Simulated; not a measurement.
# Quasiparticle gap of C3N4 (graphitic carbon nitride, triazine, flat)

How far does one-shot GW move the PBE gap of C3N4 (graphitic carbon nitride, triazine, flat)?

Calculated with an electronic-structure code; PBE, then G0W0 on it, plane waves, PAW.

## (1) The structure

The cell holds 7 atoms: 3 C and 4 N. Cell: a = 4.780 Å, b = 4.780 Å, c = 27.200 Å, α = 90.0°, β = 90.0°, γ = 120.0°. Vacuum lies along c.

Structure file:

```cif
data_structure
_symmetry_space_group_name_H-M 'P 1'
_symmetry_Int_Tables_number 1
_cell_length_a 4.7800
_cell_length_b 4.7800
_cell_length_c 27.2000
_cell_angle_alpha 90.000
_cell_angle_beta 90.000
_cell_angle_gamma 120.000
_cell_volume 538.21
loop_
_atom_site_label
_atom_site_type_symbol
_atom_site_fract_x
_atom_site_fract_y
_atom_site_fract_z
_atom_site_occupancy
C1 C 0.16667 0.83333 0.50000 1
C2 C 0.66667 0.33333 0.50000 1
C3 C 0.66667 0.83333 0.50000 1
N4 N 0.33333 0.16667 0.50000 1
N5 N 0.33333 0.66667 0.50000 1
N6 N 0.83333 0.16667 0.50000 1
N7 N 0.83333 0.66667 0.50000 1
```

The start is a generated structure, not a measured one. The Coulomb interaction is cut off across the vacuum.

## (2) Relaxation

Gaps follow bond lengths, so the structure is brought to rest first.

This step: DFT, PBE, plane waves, PAW; PAW set soft_1.

input.yaml reads:

```yaml
crystal:
  lattice:
    - [4.78, 0.0, 0.0]
    - [-2.39, 4.1396014301, 0.0]
    - [0.0, 0.0, 27.2]
  atoms:
    - { symbol: C, position: [0.1666666667, 0.8333333333, 0.5] }
    - { symbol: C, position: [0.6666666667, 0.3333333333, 0.5] }
    - { symbol: C, position: [0.6666666667, 0.8333333333, 0.5] }
    - { symbol: "N", position: [0.3333333333, 0.1666666667, 0.5] }
    - { symbol: "N", position: [0.3333333333, 0.6666666667, 0.5] }
    - { symbol: "N", position: [0.8333333333, 0.1666666667, 0.5] }
    - { symbol: "N", position: [0.8333333333, 0.6666666667, 0.5] }
  periodic: [true, true, false]
kpoints:
  mp_grid: { grid: [6, 6, 1] }
hamiltonian:
  xc: pbe
  pseudopotentials: { kind: paw, paw: { folder: soft_1 } }
scf:
  occupations: { method: fermi_dirac, width: 0.02 }
relax:
  f_tol: 0.01
  max_steps: 100
  cell: {}
output:
  write_density: true
  write_potential: true
  elf: true
  volumetric_format: npy
```

On the command line:

```sh
$ dft run input.yaml --threads 4 --pin off --max-ram 17510MiB --backend cpu --events-out ev --progress --plain --runs-dir out
```

Numbers of over 12 decimals in the logs are rounded to 6 here.

What it wrote:

```text
Engine: dft, aarch64-unknown-linux-gnu
Pseudopotentials: kind: paw
Pseudopotential: C, paw, valence charge 4, recommended cutoff 420 eV (normal), soft_1/C.paw
Pseudopotential: N, paw, valence charge 5, recommended cutoff 420 eV (normal), soft_1/N.paw
Functional definition: PBE
  parameter kappa = 0.804
  parameter beta = 0.066725
  exchange = pbe_x(kappa = kappa, mu = beta*pi^2/3)
  correlation = pbe_c(beta = beta)
Crystal: 7 atoms, lattice volume = 538.214 Å³
Basis set: ecut = 420 eV, 10381 PW (Γ), exchange–correlation on 64×64×384 points (8 copies of the dense FFT grid, shifted against one another)
Bands: 23, of which v1, the nominal top of the filled ones, is band 16 counted from 1 (15 counted from 0)
Symmetry: 12 space group operations
Space group: P-6m2 (ITA 187), of the structure as read, at distance tolerance 8.1e-5 Å
k-points: 7 of 36 (time reversal used)
Non-local potential: C, projectors of the file, l = 0: 2, l = 1: 2, l = 2: 1
Non-local potential: N, projectors of the file, l = 0: 2, l = 1: 2, l = 2: 1
PAW form: soft (Blöchl's): semilocal exchange-correlation on the pseudo side does not see the compensation charge
PAW one-centre angular grid: C, 110 points (default); XC on 64 Gauss nodes
PAW one-centre angular grid: N, 110 points (default); XC on 64 Gauss nodes
Initial density: superposition of atomic densities (neutral atoms: chi_scale 0, normalization atom)
Initial wavefunctions: pseudopotential atomic-orbital guess
Functional: x = pbe(κ = 0.804, μ = 0.219515), c = pbe(β = 0.066725)
SCF iter   1: F=—  HF=-2289.539065 eV  |F-HF|=—  |Δ(HF+E_count)|=         —  Δρ=5.19e-2  dr2=1.31e1  ethr=3.10e-3  ⟨swp⟩=11.3  Hψ=1176  notcnv=0
preconditioner: auto → Resta (q_TF=auto, 1.704 Å⁻¹)  ε∞=1.3  [insulator: Δε(μ)=2.880 eV  Ē_g=16.207 eV  σ=0.020 eV  W_gap=1.00  n_scr=56 (ndim 8)  ℏωp=9.1 eV  f_vac=0.833  D(μ)=0.00/eV (n_scr^D=0)  ε∞_Penn≈1.3  vacuum switching on, ρ_ref=1.9e-2 e/Å³]
SCF iter   2: F=—  HF=-2286.380900 eV  |F-HF|=—  |Δ(HF+E_count)|=    3.16e0  Δρ=3.28e-2  dr2=4.10e0  ethr=3.10e-3  ⟨swp⟩=4.6  Hψ=494  notcnv=0  defer=15
SCF iter   3: F=—  HF=-2285.519103 eV  |F-HF|=—  |Δ(HF+E_count)|=   8.62e-1  Δρ=1.15e-2  dr2=5.09e-1  ethr=3.10e-3  ⟨swp⟩=3.4  Hψ=396  notcnv=0  defer=12
SCF iter   4: F=—  HF=-2285.409690 eV  |F-HF|=—  |Δ(HF+E_count)|=   1.09e-1  Δρ=4.71e-3  dr2=6.38e-2  ethr=1.59e-3  ⟨swp⟩=2.9  Hψ=329  notcnv=0  defer=12
SCF iter   5: F=—  HF=-2285.399273 eV  |F-HF|=—  |Δ(HF+E_count)|=   1.04e-2  Δρ=1.34e-3  dr2=2.96e-3  ethr=1.99e-4  ⟨swp⟩=3.3  Hψ=356  notcnv=0  defer=12
SCF iter   6: F=—  HF=-2285.399771 eV  |F-HF|=—  |Δ(HF+E_count)|=   4.97e-4  Δρ=2.39e-4  dr2=1.21e-4  ethr=9.26e-6  ⟨swp⟩=3.0  Hψ=306  notcnv=0  defer=12
SCF iter   7: F=—  HF=-2285.399821 eV  |F-HF|=—  |Δ(HF+E_count)|=   5.08e-5  Δρ=3.02e-5  dr2=2.51e-6  ethr=3.78e-7  ⟨swp⟩=2.3  Hψ=277  notcnv=0  defer=12
SCF iter   8: F=—  HF=-2285.399968 eV  |F-HF|=—  |Δ(HF+E_count)|=   1.47e-4  Δρ=8.21e-6  dr2=1.95e-7  ethr=7.85e-9  ⟨swp⟩=3.1  Hψ=346  notcnv=0  defer=12
SCF iter   9: F=-2285.399968 eV  HF=-2285.399968 eV  |F-HF|=1.21e-9  |Δ(HF+E_count)|=   5.31e-8  Δρ=8.51e-7  dr2=1.85e-9  ethr=3.13e-10  ⟨swp⟩=11.9  Hψ=1251  notcnv=0
SCF 1 converged in 9 iterations: F = -2285.399968 eV  dr2 = 1.85e-9
  greatest PAW one-centre occupation: 0.806 electrons in one spin orbital (limit 2), on the N atom at site 5 (counted from 0), in its partial waves of l = 0
relax step   1: F+E_penalty+E_count = -2285.39996833 eV  Δ(F+E_penalty+E_count) = +0.000e0 eV  max|allowed force component| = 6.611e0 eV/Å  Δτ_max = 0.0000 Å  P = -3.310 N/m  Ω = 538.214 Å³  fix = [c, alpha, beta]  reactions: c -0.000 N/m  (9 SCF iters, dr2 threshold 1.00e-7 eV, accepted)
[...]
relax step   2: F+E_penalty+E_count = -2286.10269854 eV  Δ(F+E_penalty+E_count) = -7.027e-1 eV  max|allowed force component| = 2.780e0 eV/Å  Δτ_max = 0.0461 Å  P = -0.921 N/m  Ω = 534.765 Å³  energy of the carried Pulay correction = +1.067e-3 eV  fix = [c, alpha, beta]  reactions: c -0.000 N/m  (7 SCF iters, dr2 threshold 7.00e-7 eV, accepted)
[...]
relax step   3: F+E_penalty+E_count = -2286.25833168 eV  Δ(F+E_penalty+E_count) = -1.556e-1 eV  max|allowed force component| = 1.431e-1 eV/Å  Δτ_max = 0.0344 Å  P = +0.788 N/m  Ω = 536.170 Å³  energy of the carried Pulay correction = +6.316e-4 eV  fix = [c, alpha, beta]  reactions: c +0.000 N/m  (7 SCF iters, dr2 threshold 7.00e-7 eV, accepted)
[...]
relax step   4: F+E_penalty+E_count = -2286.25931578 eV  Δ(F+E_penalty+E_count) = -9.841e-4 eV  max|allowed force component| = 1.088e-1 eV/Å  Δτ_max = 0.0007 Å  P = -0.300 N/m  Ω = 539.386 Å³  energy of the carried Pulay correction = -3.608e-4 eV  fix = [c, alpha, beta]  reactions: c -0.000 N/m  (6 SCF iters, dr2 threshold 7.00e-7 eV, accepted)
[...]
relax step   5: F+E_penalty+E_count = -2286.26000087 eV  Δ(F+E_penalty+E_count) = -6.851e-4 eV  max|allowed force component| = 1.719e-2 eV/Å  Δτ_max = 0.0012 Å  P = +0.005 N/m  Ω = 538.524 Å³  energy of the carried Pulay correction = -9.556e-5 eV  fix = [c, alpha, beta]  reactions: c +0.000 N/m  (4 SCF iters, dr2 threshold 7.00e-7 eV, accepted)
[...]
relax step   6: F+E_penalty+E_count = -2286.25999340 eV  Δ(F+E_penalty+E_count) = +7.473e-6 eV  max|allowed force component| = 3.698e-4 eV/Å  Δτ_max = 0.0004 Å  P = -0.001 N/m  Ω = 538.590 Å³  energy of the carried Pulay correction = -1.158e-4 eV  fix = [c, alpha, beta]  reactions: c -0.000 N/m  (4 SCF iters, dr2 threshold 1.85e-8 eV, accepted)
[...]
relax step   7: F+E_penalty+E_count = -2286.26007215 eV  Δ(F+E_penalty+E_count) = -7.875e-5 eV  max|allowed force component| = 4.256e-4 eV/Å  Δτ_max = 0.0000 Å  P = +0.003 N/m  Ω = 538.590 Å³  fix = [c, alpha, beta]  reactions: c +0.000 N/m  stress off target by 2.62e-3 N/m on what of the cell is left free  SCF on the basis re-selected at this cell (its energy is not comparable with the rows above)  (7 SCF iters)
basis re-selected at this cell: Δ(F+E_penalty+E_count) = -7.875e-5 eV, ΔP = +0.003 N/m vs the last step (what re-selecting the basis moved, of the pressure what is left beyond the Pulay correction that the steps carried, after the strain that the cell walked since its last selection, with what the two solves' SCF thresholds leave and, on support functions, any second-order correction that the steps lacked; it is no m [...]
WARN: The output density's exchange-correlation potential varies sharply where the density is thin. Do not read a vacuum level from v_tot or v_xc, or from such a field of the output density. On a cell that repeats whose density bears no net charge and no dipole along the vacuum's axis use v_es (v_loc + v_h of the components); under efield.dipole_correction with no amplitude use v_es + v_field, which holds any externa [...]
SCF converged after 7 iterations
an eigenvalue changed by more than its tolerance at an iteration that met the thresholds in force, so the SCF went on 2 times, its first undamped step at iteration 6: the last check found none over its tolerance
Free energy (F): -2286.260072 eV
Harris-Foulkes:  -2286.260072 eV  (|F-HF|=2.73e-11)
Internal energy: -2286.260072 eV  (E = F + TS)
E sigma→0 (E₀):  -2286.260072 eV
Fermi energy:    -3.696658 eV
--- Per-component energies (eV) ---
  E_band       = -456.148482
  E_kinetic    = 780.592154
  E_local      = -30492.487576  (includes V_loc(G=0)·N_el)
  E_nonlocal   = 210.213672
  E_hartree    = 14809.396589
  E_xc         = -373.412309
  E_vxc        = -467.716157  (∫ρ·V_xc dr)
  E_paw        = -813.223536  (= ΣΔE_a)
  E_vpaw       = -105.547557  (= ΣTr[D̂ρ^β])
  E_aug_tail   = 0.003841  (compensation charges beyond the density's cutoff)
  E_ewald      = 13592.657093
  E_smearing   = -0.000000  (= −TS)
  E_closure    = 0.000000  (closes the sum)
  Σ components = -2286.260072   (vs F -2286.260072, Δ=0.00e0)
--- Forces (eV/Å), atoms counted from 1 ---
  atom   1  C      0.00033140     0.00019133     0.00000000
  atom   2  C      0.00000000    -0.00038267    -0.00000000
  atom   3  C     -0.00033140     0.00019133    -0.00000000
  atom   4  N      0.00036856    -0.00021279     0.00000000
  atom   5  N     -0.00000000     0.00042558     0.00000000
  atom   6  N     -0.00036856    -0.00021279    -0.00000000
  atom   7  N      0.00000000     0.00000000     0.00000000
  max |Σ_I F_I| component: 7.86e-16 eV/Å
--- 2D stress c σ (N/m, compression-positive) ---
        0.002618      -0.000000      -0.000000
       -0.000000       0.002618      -0.000000
       -0.000000      -0.000000       0.000000
  P = ½ c Tr σ = 0.0026 N/m
--- Band table (eV; the first three rows and the last of 7) ---
  k-point 0: bands = [... 12 lower, -8.1517, -7.1652, -4.5161, -4.5161, -2.8775, -2.8775, -0.9306 (-0.9306°), -0.2200 (-0.2258°), ... 3 higher]
  k-point 1: bands = [... 12 lower, -8.2134, -6.8902, -5.0596, -4.6233, -2.6931, -2.3839, -0.6881 (-0.6882°), 0.0232 (0.0174°), ... 3 higher]
  k-point 2: bands = [... 12 lower, -8.3288, -6.7323, -6.3939, -4.8440, -2.3145, -1.3321, 0.0145 (0.0145°), 0.7474 (0.7419°), ... 3 higher]
  k-point 6: bands = [... 12 lower, -7.9723, -7.9235, -6.2084, -5.5847, -2.4982, 0.0334, 1.6237 (1.6237°), 1.7952 (1.7951°), ... 3 higher]
  ° read free of the cell's end (the report's vacuum.weakly_bound_levels)
--- Relaxed structure (6 steps of the walk, 6 accepted, 1 SCFs on fresh bases) ---
  F+E_penalty+E_count = -2286.26007215 eV   max|allowed force component| = 4.256e-4 eV/Å   (the final SCF, on the basis selected at the relaxed cell)
  cell:  # Å, volume = 538.5901 Å³
    - [4.781668, 0, 0]
    - [-2.390834, 4.141046, 0]
    - [0, 0, 27.2]
  atoms:
    - { symbol: C, position: [0.186525, 0.843262, 0.5] }
    - { symbol: C, position: [0.656738, 0.313475, 0.5] }
    - { symbol: C, position: [0.656738, 0.843262, 0.5] }
    - { symbol: N, position: [0.336804, 0.163196, 0.5] }
    - { symbol: N, position: [0.336804, 0.673607, 0.5] }
    - { symbol: N, position: [0.826393, 0.163196, 0.5] }
    - { symbol: N, position: [0.833333, 0.666667, 0.5] }
```

Run time: 15 s. Hardware: 4 threads of Arm Neoverse V1, shared host; peak memory 0.71 GiB; 54 s of CPU time.

Step by step:

```csv
step,energy less that of the first step (eV),largest force component (eV/Å),volume (Å³)
1,0.0000,6.6114,538.21
2,-0.7027,2.7804,534.77
3,-0.8584,0.1431,536.17
4,-0.8593,0.1088,539.39
5,-0.8600,0.0172,538.52
6,-0.8600,0.0004,538.59
7*,-0.8601,0.0004,538.59
```

Relaxation steps marked * repeat the geometry before them on a plane-wave basis chosen anew for their cell, so energy and pressure can jump there.

Forces are held to the 12 operations that the run works with; a distortion that breaks them can't arise in this run.

```csv
cell as run,before,after,change
a (Å),4.780,4.782,+0.0 %
b (Å),4.780,4.782,+0.0 %
```

The atoms that moved most (Å, along periodic axes as changes of fractional coordinates times the final cell, across vacuum about the mean position):

```csv
atom,dx,dy,dz,length
C3,-0.071,0.041,0.000,0.082
C1,0.071,0.041,0.000,0.082
C2,0.000,-0.082,0.000,0.082
N6,-0.025,-0.014,0.000,0.029
N4,0.025,-0.014,0.000,0.029
N5,0.000,0.029,0.000,0.029
```

The relaxed structure:

```
C N
1.0
     4.78167    0.00000    0.00000
    -2.39083    4.14105    0.00000
     0.00000    0.00000   27.20000
C N
3 4
Direct
  0.18652 0.84326 0.50000
  0.65674 0.31348 0.50000
  0.65674 0.84326 0.50000
  0.33680 0.16320 0.50000
  0.33680 0.67361 0.50000
  0.82639 0.16320 0.50000
  0.83333 0.66667 0.50000
```

## (3) The PBE band structure

Levels along a band path, at the cheap level, show where the edges lie and whether the meshes to come will hold them.

The cell differs from the one that the last finished run ended in (c 27.200 → 23.200 Å).

input.yaml reads:

```yaml
crystal:
  lattice:
    - [4.7816677628, 0.0, 0.0]
    - [-2.3908338814, 4.141045755, 0.0]
    - [0.0, 0.0, 23.2]
  atoms:
    - { symbol: C, position: [0.1865246384, 0.8432623192, 0.5] }
    - { symbol: C, position: [0.6567376808, 0.3134753616, 0.5] }
    - { symbol: C, position: [0.6567376808, 0.8432623192, 0.5] }
    - { symbol: "N", position: [0.3368037031, 0.1631962969, 0.5] }
    - { symbol: "N", position: [0.3368037031, 0.6736074062, 0.5] }
    - { symbol: "N", position: [0.8263925938, 0.1631962969, 0.5] }
    - { symbol: "N", position: [0.8333333333, 0.6666666667, 0.5] }
  periodic: [true, true, false]
kpoints:
  mp_grid: { grid: [6, 6, 1] }
  band_path:
    path:
      - [0, 0, 0]
      - [0.5, 0, 0]
      - [0.3333333333333, 0.3333333333333, 0]
      - [0, 0, 0]
    npoints: 10
hamiltonian:
  xc: pbe
  pseudopotentials: { kind: paw, paw: { folder: soft_1 } }
scf:
  occupations: { method: fermi_dirac, width: 0.02 }
  n_extra_bands: 6
output:
  eigenvalues: true
  forces: true
  stress: true
  write_density: true
  write_potential: true
  elf: true
  volumetric_format: npy
```

What it wrote:

```text
[...]
Crystal: 7 atoms, lattice volume = 459.386 Å³
Basis set: ecut = 420 eV, 8879 PW (Γ), exchange–correlation on 64×64×320 points (8 copies of the dense FFT grid, shifted against one another)
Bands: 22, of which v1, the nominal top of the filled ones, is band 16 counted from 1 (15 counted from 0)
Symmetry: 12 space group operations
[...]
k-points: 7 of 36 (time reversal used)
[...]
SCF iter   1: F=—  HF=-2290.585877 eV  |F-HF|=—  |Δ(HF+E_count)|=         —  Δρ=5.71e-2  dr2=1.31e1  ethr=3.10e-3  ⟨swp⟩=11.4  Hψ=1163  notcnv=0
[...]
SCF iter   9: F=-2286.260259 eV  HF=-2286.260259 eV  |F-HF|=7.45e-9  |Δ(HF+E_count)|=   9.05e-8  Δρ=2.66e-6  dr2=1.84e-8  ethr=3.13e-10  ⟨swp⟩=25.1  Hψ=1940  notcnv=0
SCF 1 converged in 9 iterations: F = -2286.260259 eV  dr2 = 1.84e-8
[...]
NSCF: frozen V_eff on 31 k-points
[...]
SCF converged after 9 iterations
Free energy (F): -2286.260259 eV
[...]
Internal energy: -2286.260259 eV  (E = F + TS)
E sigma→0 (E₀):  -2286.260259 eV
Fermi energy:    -3.696714 eV
[...]
--- Forces (eV/Å), atoms counted from 1 ---
  atom   1  C      0.00028245     0.00016307     0.00000000
  atom   2  C     -0.00000000    -0.00032614     0.00000000
  atom   3  C     -0.00028245     0.00016307     0.00000000
  atom   4  N      0.00034800    -0.00020092     0.00000000
  atom   5  N     -0.00000000     0.00040184     0.00000000
  atom   6  N     -0.00034800    -0.00020092     0.00000000
  atom   7  N      0.00000000     0.00000000     0.00000000
  max |Σ_I F_I| component: 6.66e-16 eV/Å
--- 2D stress c σ (N/m, compression-positive) ---
        0.003068       0.000000       0.000000
        0.000000       0.003068       0.000000
        0.000000       0.000000       0.000000
  P = ½ c Tr σ = 0.0031 N/m
--- Band table (eV; the first three rows and the last of 7) ---
  k-point 0: bands = [... 12 lower, -8.1519, -7.1654, -4.5162, -4.5162, -2.8775, -2.8775, -0.9303 (-0.9306°), -0.2100 (-0.2248°), ... 2 higher]
  k-point 1: bands = [... 12 lower, -8.2134, -6.8902, -5.0596, -4.6234, -2.6931, -2.3840, -0.6878 (-0.6882°), 0.0332 (0.0184°), ... 2 higher]
  k-point 2: bands = [... 12 lower, -8.3288, -6.7324, -6.3940, -4.8442, -2.3145, -1.3321, 0.0148 (0.0145°), 0.7570 (0.7429°), ... 2 higher]
  k-point 6: bands = [... 12 lower, -7.9724, -7.9236, -6.2084, -5.5848, -2.4982, 0.0333, 1.6237 (1.6237°), 1.7953 (1.7951°), ... 2 higher]
  ° read free of the cell's end (the report's vacuum.weakly_bound_levels)
```

It took 6 s on 4 threads; peak memory 0.66 GiB; 23 s of CPU time.

Reading the cycles: dr2 is the Hartree energy of the density residual (eV), the measure of convergence; HF is the Harris–Foulkes estimate of the energy, which meets the free energy F at convergence.

This step gave:

```
filled bands                    : 16
gap                             : 1.639 eV
valence top at                  : Γ
conduction bottom at            : Γ
least direct gap                : 1.639 eV
cell height                     : 23.20 Å
thickness between outer atoms   : 0 Å
ionisation potential (top face) : 4.516 eV
electron affinity (top face)    : 2.877 eV
```

The gap is direct, at Γ.

The electronic bands at the labelled points (eV, zero at the top of the highest nominally filled band):

```csv
point,band 13,band 14,band 15,band 16,band 17,band 18,band 19,band 20
Γ,-3.64,-2.65,0.00,0.00,1.64,1.64,3.59,4.31
halfway,-3.76,-2.27,-1.15,-0.22,2.01,2.64,4.13,4.85
M,-3.87,-3.04,-2.19,-0.44,2.40,3.80,5.43,5.94
halfway,-4.07,-3.03,-1.91,-0.75,2.17,4.18,5.65,6.10
K,-3.46,-3.41,-1.69,-1.07,2.02,4.55,6.14,6.31
halfway,-3.90,-2.14,-1.37,-0.39,1.99,3.00,4.30,5.03
Γ,-3.64,-2.65,0.00,0.00,1.64,1.64,3.59,4.31
```

ELF in the ca plane at fractional y = 0.163, with atoms of N within 0.2 Å of it. It is the smooth field of the valence electrons, not physical close to the nuclei.

Ten even steps from '0' (0.00) to '9' (0.89), each cell a mean:
```
00000000000000000025899996200000000000000000
00000000000000000136874686310000000000000000
00000000000000000025752575200000000000000000
00000000000000000013688863100000000000000000
00000000000000000002567752000000000000000000
00000000000000000002466642000000000000000000
00000000000000000013688863100000000000000000
00000000000000000024764674200000000000000000
00000000000000000136862586310000000000000000
00000000000000000026898996310000000000000000
00000000000000000013688863100000000000000000
00000000000000000000112110000000000000000000
00000000000000000001356541000000000000000000
```
Columns run along c (16.0 Å, from fractional 0.16 to 0.84 of the cell), rows up along a (4.8 Å). Atoms in or near the plane, at fractional coordinates: N at (0.50, 0.34), N at (0.50, 0.83).

Electrostatic potential energy in the ca plane at fractional y = 0.163, with atoms of N within 0.2 Å of it. With pseudopotentials it is smooth inside the atoms' cores, unlike the true potential.

Ten even steps from '0' (-27 eV) to '9' (1 eV), each cell a mean:
```
99999999999999999999831389999999999999999999
99999999999999999999500049999999999999999999
99999999999999999999500049999999999999999999
99999999999999999999720279999999999999999999
99999999999999999999741479999999999999999999
99999999999999999999741378999999999999999999
99999999999999999999731379999999999999999999
99999999999999999999500059999999999999999999
99999999999999999999500049999999999999999999
99999999999999999999720179999999999999999999
99999999999999999999986899999999999999999999
99999999999999999999999999999999999999999999
99999999999999999999999999999999999999999999
```
Columns run along c (16.0 Å, from fractional 0.16 to 0.84 of the cell; values clipped at the 3rd and 97th percentile), rows up along a (4.8 Å). Atoms in or near the plane, at fractional coordinates: N at (0.50, 0.34), N at (0.50, 0.83).

(Continued in part 2 of 2.)

[Paths, hosts, dates, memory and timing lines, banners, echoed tables and standing remarks are left out of the program output.]

[Logs are printed without paths, hosts, clocks, repeated set-up lines and the standing remarks that a program may print on its own settings, such as how far it seeks lower states.]

[Runs of the session that timed out or met a known fault of the program may be left out.]

[Cells called generated may have been cut or substituted from an entry of the Crystallography Open Database or the Materials Project.]

[Hosts, paths, dates, database ids (printed as entryN), source tags and the programs' standing remarks are cut or masked in the printed files.]
